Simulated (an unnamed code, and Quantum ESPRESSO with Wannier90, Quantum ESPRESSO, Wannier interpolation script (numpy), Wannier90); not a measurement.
# free-standing triangular V monolayer, spacing 3.216 A in the unnamed code and in Quantum ESPRESSO with Wannier90

The same cell of free-standing triangular V monolayer, spacing 3.216 A goes through two programs. Which numbers are robust?

Program: unnamed code, and Quantum ESPRESSO with Wannier90. Level of theory: PBE, plane waves, spinors with spin–orbit coupling; Wannier interpolation. Results are calculated unless marked as measured.

## 1. Set-up

The cell holds 1 atom: 1 V. Cell: a = 3.216 Å, b = 3.216 Å, c = 14.000 Å, α = 90.0°, β = 90.0°, γ = 120.0°. model lattice. Vacuum lies along c.

 

## 2. SCF on spinors, the unnamed code

Without spin–orbit coupling the anomalous Hall conductivity of a collinear magnet vanishes, so the run uses two-component states. It also sets the energy scale for the windows of the Wannier step. With the coupling on, the direction of the moments lowers the symmetry and decides which components may be finite. A path through the zone is solved too, as a test for the model.

Starting order: parallel moments, majority spin along (0.00, 0.00, 1.00).

File input.yaml:

```yaml
crystal:
  lattice:
    - [3.216, 0.0, 0.0]
    - [-1.608, 2.785138, 0.0]
    - [0.0, 0.0, 14.0]
  atoms:
    - { symbol: V, position: [0.0, 0.0, 0.5], spin: 1.5, spin_axis: [0.0, 0.0, 1.0] }
kpoints:
  mp_grid: { grid: [8, 8, 1] }
  band_path:
    path:
      - [0.0, 0.0, 0.0]
      - [0.4999999797, 2.71e-08, 0.0]
      - [0.3333333198, 0.3333333739, 0.0]
      - [0.0, 0.0, 0.0]
    npoints: 15
scf:
  occupations: { method: fermi_dirac, width: 0.05 }
  n_extra_bands: 15
  max_iter: 120
hamiltonian:
  xc: pbe
  pseudopotentials: { kind: nc_fr }
magnetization:
  noncollinear: true
  spin_orbit: true
basis:
  ecutwfc: 910.0
output:
  write_bands: true
  eigenvalues: true
checkpoint:
  write: ck
```

Command:

```sh
dft run input.yaml --threads 2 --pin off --max-ram 6144MiB --backend cpu --events-out ev --progress --plain --runs-dir out
```

Numbers of over 12 decimals in the logs are rounded to 6 here.

What it wrote:

```text
Warning: basis.ecutwfc = 910 eV is below the records' recommended 1142.878222 eV, and the density's cutoff is lower with it unless basis.ecutrho_ratio is high enough to keep the records' density cutoff: compare with a run at a higher cutoff
scf.n_extra_bands = 15 over 13 filled bands (N_el = 13.0): the run solves 28 bands
Engine: dft, aarch64-unknown-linux-gnu
Pseudopotentials: kind: nc_fr
[...]
k-point 0: bands = [... 9 lower, -4.3635, -2.6612, -2.2965, -2.2457, -1.3789, -1.3407, -1.3125, -0.1338, ... 11 higher]
  k-point 1: bands = [... 9 lower, -4.0194, -2.5732, -2.3993, -2.1077, -1.9613, -1.3625, -0.5338, -0.1312, ... 11 higher]
  k-point 2: bands = [... 9 lower, -3.0568, -2.6258, -2.3995, -2.3306, -1.6882, -1.4463, -0.1976, -0.0578, ... 11 higher]
  k-point 9: bands = [... 9 lower, -2.4889, -2.4714, -2.0558, -1.9632, -0.7328, -0.2946, 0.0124, 0.5390, ... 11 higher]
[key lines of the parts left out:]
SCF converged after 13 iterations
Magnetization: |M| = 3.8522 μB,  M = (+0.0000, -0.0000, +3.8522) μB
Free energy (F): -2005.274941 eV
Fermi energy:    -1.720517 eV
```

It took 36 s on 2 threads of Arm Neoverse V2, shared host; peak memory 0.82 GiB; 71 s of CPU time.

This step gave:

* Fermi energy: -1.721 eV
* magnetization: 3.852 μB

The run ends ferromagnetic, in the typed pattern.

The cutoff lies under the one recommended for these potentials, to save time; total energies need not be converged at it.

## 3. Overlaps and projections

The dense sums are done on a tight-binding model made from this coarse mesh. The frozen window covers the Fermi energy, where the model has to be best; the outer window reaches high to give the trial orbitals states to project on.

Trial orbitals: V 4s, V 4p and V 3d (18 spinor functions). The windows are counted from the Fermi energy of the run before: outer to 38.0 eV above it, frozen to 3.0 eV.

input.yaml, the sections that differ from step 2:

```yaml
kpoints:
  mp_grid: { grid: [8, 8, 1] }
checkpoint:
  read: ck
  post_process_only: true
output:
  wannier:
    kmesh: [5, 5, 1]
    projections:
      - { species: V, l: s, shell: 4 }
      - { species: V, l: p, shell: 4 }
      - { species: V, l: d, shell: 3 }
    seedname: w
    disentanglement: { window: [-6.08, 36.28], frozen_window: [-6.08, 1.28] }
# crystal, scf, hamiltonian, magnetization, basis: as in step 2
```

What it wrote:

```text
[...]
V: the file doesn't list 4p, so it is added from the neutral free atom
[...]
Crystal: 1 atoms, lattice volume = 125.398 Å³
Basis set: ecut = 910 eV, 7743 PW (Γ)
Bands: 28, of which v1, the nominal top of the filled ones, is band 13 counted from 1 (12 counted from 0)
Symmetry: 12 space group operations + 12 with time reversal
[...]
k-points: 10 of 64 (time reversal used)
[...]
--- Band table (eV; the first three rows and the last of 10) ---
  k-point 0: bands = [... 9 lower, -4.3635, -2.6612, -2.2965, -2.2457, -1.3789, -1.3407, -1.3125, -0.1338, ... 11 higher]
  k-point 1: bands = [... 9 lower, -4.0194, -2.5732, -2.3993, -2.1077, -1.9613, -1.3625, -0.5338, -0.1312, ... 11 higher]
  k-point 2: bands = [... 9 lower, -3.0568, -2.6258, -2.3995, -2.3306, -1.6882, -1.4463, -0.1976, -0.0578, ... 11 higher]
  k-point 9: bands = [... 9 lower, -2.4889, -2.4714, -2.0558, -1.9632, -0.7328, -0.2946, 0.0124, 0.5390, ... 11 higher]
[key lines of the parts left out:]
Magnetization: |M| = 3.8522 μB,  M = (-0.0000, -0.0000, +3.8522) μB
Free energy (F): -2005.274941 eV
Fermi energy:    -1.720517 eV
```

It took 3.9 min on 2 threads; peak memory 2.2 GiB; 7.7 min of CPU time.

The run wrote the overlaps, projections and energies for the next step.

## 4. Interpolation on dense meshes

Now the model is summed over the zone. Several meshes show the convergence; the finer ones use the symmetry of the state to skip equivalent points.

A script picks the subspace from the projections, lowers the spread by a short descent, and takes spin and orbital operators from the orthonormalised projections. Pairs of states closer than 0.02 eV are damped in the spin and orbital sums (the key broadening serves the optics alone). Meshes are rounded to multiples of the Wannier mesh, and the results are averaged over the point group, which imposes its zeros and equalities. The tops of the windows are set anew from the energies on the Wannier mesh. The key l_leaves_out drops the listed p shells from the orbital operator. The cell holds 14.0 Å along the normal, vacuum included. Logs give S/cm of that cell; tables and results give the sheet's conductance, and components with a current or field along the normal have no meaning. The axis is that of the majority spin, which the programs print as a positive magnetization.

File berry.in:

```
seed = w
model = projections
fermi_energy = -1.72052
temperature = 300
threads = 2
electrons = 5
moments = 0.000 -0.000 2.701
meshes = 60 60 1  125 125 1  190 190 1
reduce_mesh = true
outer_window = -6.08 36.23
frozen_window = -6.08 1.28
subspace_iterations = 15
spread_steps = 150
start = atomic
l_leaves_out = 2  # p shells of the metals
broadening = 0.1
plane = -0.5 -0.5 -0.0  1 0 0  0 1 0
plane_points = 61
node_window = 0.2
node_mesh = 14
tight_binding_limit = true
bands_file = bands.tsv
path = 0 0 0  0.49999998 2.71e-08 0  0.33333332 0.33333337 0  0 0 0
check_window = 1.5
```

Command:

```sh
python berry.py berry.in
```

What it wrote:

```text
Wannier interpolation of Berry-phase quantities

 bands 156, functions 18, k-points 25 (5 5 1), neighbours 8
 states in the outer window: 133 to 147; frozen: 10 to 12
 subspace: Omega_I = 16.5776 A^2 after 15 iterations; least singular value of the projections 1.48e-01; spread descent 150 steps; share on the trial orbitals 0.9560
 total spread 21.8660 A^2
   n      centre (A)                     spread (A^2)
   1   -0.0078    0.0085    6.0639     1.7144
   2   -0.0159    0.0480    7.9794     1.5638
   3   -0.0014    0.0085    7.9399     1.7167
   4    0.0048   -0.0439    5.9549     1.5723
   5   -0.6734    0.0484    7.0010     1.2373
   6    0.6724    0.0329    7.1542     1.1833
[...]
sums are averaged over 24 operations of the point group (12 with time reversal)
 Fermi level of the model for 5 electrons at 300 K: -1.6716 eV (+49 meV from the typed one)

 bands on the path within 1.5 eV of the Fermi level: miss against the run's own, r.m.s. 40.3 meV, largest 276 meV (607 levels)
 model ready after 5 s

 anomalous Hall conductivity at the Fermi level (S/cm)
   mesh            T = 0: yz          zx          xy    |  T: yz          zx          xy       seconds   points summed
   60   60    1          0.0         0.0       -53.3  |         0.0         0.0       -35.7       0.9      3600
  125  125    1          0.0         0.0       -99.0  |         0.0         0.0       -49.1       0.4      1625
  190  190    1          0.0         0.0       -49.7  |         0.0         0.0       -46.0       0.9      3500
 mesh 60 60 1: spin Hall z:xy x:yz y:zx      -6.9      -0.4      -2.2; orbital     755.1    -135.4      70.0; Nernst   0.000   0.000   0.130
 mesh 125 125 1: spin Hall z:xy x:yz y:zx      -9.5      -0.4      -3.2; orbital     755.8    -135.7      69.9; Nernst   0.000   0.000   0.094
 mesh 190 190 1: spin Hall z:xy x:yz y:zx      -9.2      -0.4      -3.2; orbital     755.8    -135.6      69.9; Nernst   0.000   0.000   0.067
 without the off-diagonal position elements, mesh 125 125 1, at T:         0.0         0.0       -49.9
 largest part removed by the averaging on the shifted mesh 60 60 1 (noise of model and mesh): ahc 0, shc 5, ohc 12

 at the Fermi level, T = 300 K: states below 5.000, density of states 2.495 /eV a cell
 anomalous Nernst conductivity yz zx xy (A/(m K)):     0.000     0.000     0.067
 plasma energies xx yy zz (eV):    2.774    2.774    0.000
 spin moment of the model (muB):    0.000    0.000    3.884
 orbital moment about the atoms (muB):   0.0000   0.0000  -0.0491
 spin Hall conductivity ((hbar/e) S/cm); rows current, columns field
   x         0.0        0.0        0.0
             0.0        0.0       -0.4
             0.0        3.2        0.0
   y         0.0        0.0        0.4
             0.0        0.0        0.0
            -3.2        0.0        0.0
   z         0.0       -9.2        0.0
             9.2        0.0        0.0
             0.0        0.0        0.0
 orbital (atom-centred) Hall conductivity ((hbar/e) S/cm); rows current, columns field
   x         0.0        0.0        0.0
             0.0        0.0     -135.6
             0.0      -69.9        0.0
   y         0.0        0.0      135.6
             0.0        0.0        0.0
            69.9        0.0        0.0
   z         0.0      755.8        0.0
          -755.8        0.0        0.0
             0.0        0.0        0.0
[...]
curvature map on 61 x 61 points: largest |Omega| x y z (A^2)        0.0        0.1      153.6

 touching points of neighbouring bands within 0.2 eV: 11 found (0 s; the search isn't exhaustive)
    k (fractional)              lower band  E-EF (eV)  Chern number
   0.0555   0.2560   0.0000        6       0.187 line or unresolved
  -0.4254  -0.0028   0.0000        4       0.094 line or unresolved
  -0.4306   0.4235   0.0000        4       0.093 line or unresolved
   0.4333  -0.4223   0.0000        4       0.095 line or unresolved
  -0.0026  -0.4252   0.0000        4       0.091 line or unresolved
   0.0460   0.2651   0.0000        6       0.192 line or unresolved
   0.0825   0.2275   0.0000        6       0.174 line or unresolved
  -0.3125   0.2694   0.0000        6       0.191 line or unresolved
  -0.1059   0.3085   0.0000        6       0.162 line or unresolved
   0.0387  -0.4675   0.0000        5       0.184 line or unresolved
  -0.4488   0.0257   0.0000        5       0.144 line or unresolved

 done after 8 s
```

Elapsed: 8.6 s, on 2 threads; peak memory 0.4 GiB.

Counting electrons on the dense mesh moves the Fermi energy by +49 meV from the typed one; the mesh and smearing of the self-consistent run and the miss of the model all enter. All sums of the script use the moved value.

The model follows the run's bands within 1.5 eV of the Fermi energy to 40 meV r.m.s. and 276 meV at worst, inside the 50 and 400 meV that were set as limits.

On the meshes from coarse to fine the Hall conductance at 300 K reads -0.129, -0.178 and -0.166 e²/h. The last step changes it by about 7 %.

On the meshes from coarse to fine the spin Hall component z:xy at 300 K reads -0.025, -0.034 and -0.033 (hbar/e) e²/h. The value is small, and the last step changes it by about 0.001.

T = 300 K, mesh [190, 190, 1]. Table of anomalous Hall conductivity, xy by shift of the Fermi energy, zero at the neutral filling:

| shift of the Fermi energy (eV) | anomalous Hall conductivity, xy (e²/h) |
| --- | --- |
| -1.50 | 0.121 |
| -1.35 | 0.702 |
| -1.20 | 0.448 |
| -1.05 | -0.243 |
| -0.95 | 0.055 |
| -0.80 | 0.308 |
| -0.65 | 0.932 |
| -0.50 | 0.369 |
| -0.35 | -0.199 |
| -0.20 | 0.013 |
| -0.05 | -0.113 |
| 0.00 | -0.166 |
| 0.05 | -0.157 |
| 0.20 | -0.089 |
| 0.35 | -0.434 |
| 0.50 | -0.14 |
| 0.65 | -0.015 |
| 0.80 | -0.046 |
| 0.95 | -0.065 |
| 1.05 | -0.216 |
| 1.20 | -0.038 |
| 1.35 | -0.22 |
| 1.50 | -0.253 |

T = 300 K, mesh [190, 190, 1]. Table of spin Hall conductivity, z:xy by shift of the Fermi energy, zero at the neutral filling:

```csv
shift of the Fermi energy (eV),"spin Hall conductivity, z:xy ((hbar/e) e²/h)"
-1.50,-0.06
-1.40,-0.151
-1.35,-0.309
-1.25,-0.508
-1.20,-0.186
-1.10,0.216
-1.00,0.015
-0.95,-0.023
-0.85,-0.117
-0.75,-0.128
-0.70,-0.22
-0.60,-0.534
-0.55,-0.361
-0.45,-0.082
-0.35,-0.001
-0.30,0.003
-0.20,-0.013
-0.10,-0.014
-0.05,-0.03
0.00,-0.033
0.05,-0.018
0.10,0.001
0.20,0.035
0.30,0.084
0.35,0.183
0.45,0.101
0.55,0.035
0.60,0.008
0.70,0.006
0.75,0.009
0.85,0.003
0.95,-0.009
1.00,-0.025
1.10,-0.093
1.20,0.011
1.25,0.023
1.35,0.066
1.40,0.052
1.50,0.034
```

## 5. SCF on spinors, Quantum ESPRESSO

The second program starts from the same cell and the same pattern of moments (typed as fractions of the valence charge, somewhat larger).

Starting order: parallel moments, majority spin along (0.00, 0.00, 1.00).

File scf.in:

```
&control
  calculation = 'scf', prefix = 'w', outdir = './tmp', pseudo_dir = './pseudo'
/
&system
  ibrav = 0, nat = 1, ntyp = 1
  ecutwfc = 71
  occupations = 'smearing', smearing = 'fd', degauss = 0.003675
  nbnd = 29
  noncolin = .true., lspinorb = .true.
  starting_magnetization(1) = 0.173, angle1(1) = 0.0000, angle2(1) = 0.0000
/
&electrons
  conv_thr = 1e-09, mixing_beta = 0.4, mixing_mode = 'plain', electron_maxstep = 100
/
CELL_PARAMETERS angstrom
 3.21600000 0.00000000 0.00000000
 -1.60800000 2.78513800 0.00000000
 0.00000000 0.00000000 14.00000000
ATOMIC_SPECIES
 V 1.0 V.upf
ATOMIC_POSITIONS crystal
 V 0.00000000 0.00000000 0.50000000
K_POINTS automatic
 8 8 1 0 0 0
```

Command:

```sh
OMP_NUM_THREADS=1 mpirun -n 2 pw.x -nk 2 -in scf.in > scf.out
```

What it wrote:

```text
[excerpt: banner, timings and solver notes left out]
Program PWSCF v.7.5 starts
     bravais-lattice index     =            0
     lattice parameter (alat)  =       6.0774  a.u.
     unit-cell volume          =     846.2280 (a.u.)^3
     number of atoms/cell      =            1
     number of atomic types    =            1
     number of electrons       =        13.00
     number of Kohn-Sham states=           29
[...]
Called by *egterg:
     Called by h_psi:
     General routines
     Parallel routines
=------------------------------------------------------------------------------=
   JOB DONE.
=------------------------------------------------------------------------------=
=------------------------------------------------------------------------------=
   JOB DONE.
=------------------------------------------------------------------------------=
[key lines of the parts left out:]
total magnetization       =     0.00    -0.00     3.85 Bohr mag/cell
!    total energy              =    -147.38736502 Ry
the Fermi energy is    -1.7197 ev
convergence has been achieved in  13 iterations
```

Read from the output:

- Fermi energy: -1.720 eV
- magnetization: 0, 0, 3.85 μB
- absolute magnetization: 3.85 μB

The run ends ferromagnetic, in the typed pattern.

## 6. States on the Wannier mesh

This interface needs every point of a uniform mesh, without symmetry, and many empty states for the outer window.

File nscf.in:

```
&control
  calculation = 'nscf', prefix = 'w', outdir = './tmp', pseudo_dir = './pseudo', verbosity = 'low'
/
&system
  ibrav = 0, nat = 1, ntyp = 1
  ecutwfc = 71
  occupations = 'smearing', smearing = 'fd', degauss = 0.003675
  nbnd = 89
  noncolin = .true., lspinorb = .true.
  starting_magnetization(1) = 0.173, angle1(1) = 0.0000, angle2(1) = 0.0000
  nosym = .true., noinv = .true.
/
&electrons
  conv_thr = 1e-09, mixing_beta = 0.4, mixing_mode = 'plain', electron_maxstep = 100, diago_full_acc = .true.
/
CELL_PARAMETERS angstrom
 3.21600000 0.00000000 0.00000000
 -1.60800000 2.78513800 0.00000000
 0.00000000 0.00000000 14.00000000
ATOMIC_SPECIES
 V 1.0 V.upf
ATOMIC_POSITIONS crystal
 V 0.00000000 0.00000000 0.50000000
K_POINTS crystal
25
 0.0000000000 0.0000000000 0.0000000000 0.04000000
 0.0000000000 0.2000000000 0.0000000000 0.04000000
 0.0000000000 0.4000000000 0.0000000000 0.04000000
 ... (the rest of the uniform mesh)
```

Command:

```sh
OMP_NUM_THREADS=1 mpirun -n 2 pw.x -nk 2 -in nscf.in > nscf.out
```

What it wrote:

```text
[excerpt: banner, timings and solver notes left out]
[banner, memory and clock lines left out]
     bravais-lattice index     =            0
     lattice parameter (alat)  =       6.0774  a.u.
     unit-cell volume          =     846.2280 (a.u.)^3
     number of atoms/cell      =            1
     number of atomic types    =            1
     number of electrons       =        13.00
     number of Kohn-Sham states=           89
     kinetic-energy cutoff     =      71.0000  Ry
     charge density cutoff     =     284.0000  Ry
[...]
16.3985  16.6223  16.6440  16.8974  16.9348  17.1012  17.1452  17.4658
    17.4941  18.3477  18.8209  19.5826  20.2140  20.5436  20.7812  20.8917
    21.1560  21.4687  21.6215  21.6982  21.8756  22.0491  22.2020  22.2513
    22.3879  22.7220  22.8559  23.1251  23.3009  23.7059  23.7946  24.1420
    24.5590
     the Fermi energy is    -1.7688 ev
     (compare with:    -1.7197 eV, computed in scf)
     XML data file, pseudopotentials, collected wavefunctions
```

## 7. The interface to Wannier90

Overlaps between neighbouring points give spreads and the position operator; the spin matrices serve the spin current.

File pw2wan.in:

```
&inputpp
  outdir = './tmp', prefix = 'w', seedname = 'w'
  write_mmn = .true., write_amn = .true., write_spn = .true., spn_formatted = .true.
/
```

Command:

```sh
OMP_NUM_THREADS=1 mpirun -n 2 pw2wannier90.x -in pw2wan.in > pw2wannier90.out
```

What it wrote:

```text
[excerpt: banner, timings and solver notes left out]
[banner, memory and clock lines left out]
     Reading nscf_save data
     ./tmp/w.save/
     IMPORTANT: XC functional enforced from input :
     Exchange-correlation= PBE
                           (   1   4   3   4   0   0   0)
     Any further DFT definition will be discarded
     Please, verify this is what you really want
     Reading collected, re-writing distributed wavefunctions
      Spin CASE ( non-collinear )
  Wannier mode is: standalone
  -----------------
  *** Reading nnkp
  -----------------
[...]
0.000000    0.000000    2.176617  1  1  1    1.000000
[... cut ...]
  *** Compute  A projections
  Number of local k points =       25
  AMN calculated
  ---------------
  *** Compute  M
  ---------------
  Number of local k points =       25
  MMN calculated
  ------------------
  *** Compute  Spin
  ------------------
  Number of local k points =       25
  SPIN calculated
  *** Orbital terms are not computed
  *** SHC terms are not computed
  ----------------
  *** Write bands
  ----------------
  *** Plot info is not printed
  *** Parity info is not printed
  ------------
  *** Stop pp
  ------------
     Internal routines:
     Internal routines:
```

[end of part 1 of 2]

[Logs and program files are shortened in this print: banners, set-up blocks, solver, clock and traceback lines can be left out without a mark of their own.]

[Logs are printed without paths, hosts, clocks, repeated set-up lines and the standing remarks that a program may print on its own settings, such as how far it seeks lower states.]

[Hosts, paths, dates, database ids (printed as entryN), source tags and the programs' standing remarks are cut or masked in the printed files.]

[Where a cell is said to come from a database of computed structures, the database is the Materials Project.]

[Lattice constants of own cells that a recipe calls measured were typed without a cited source.]
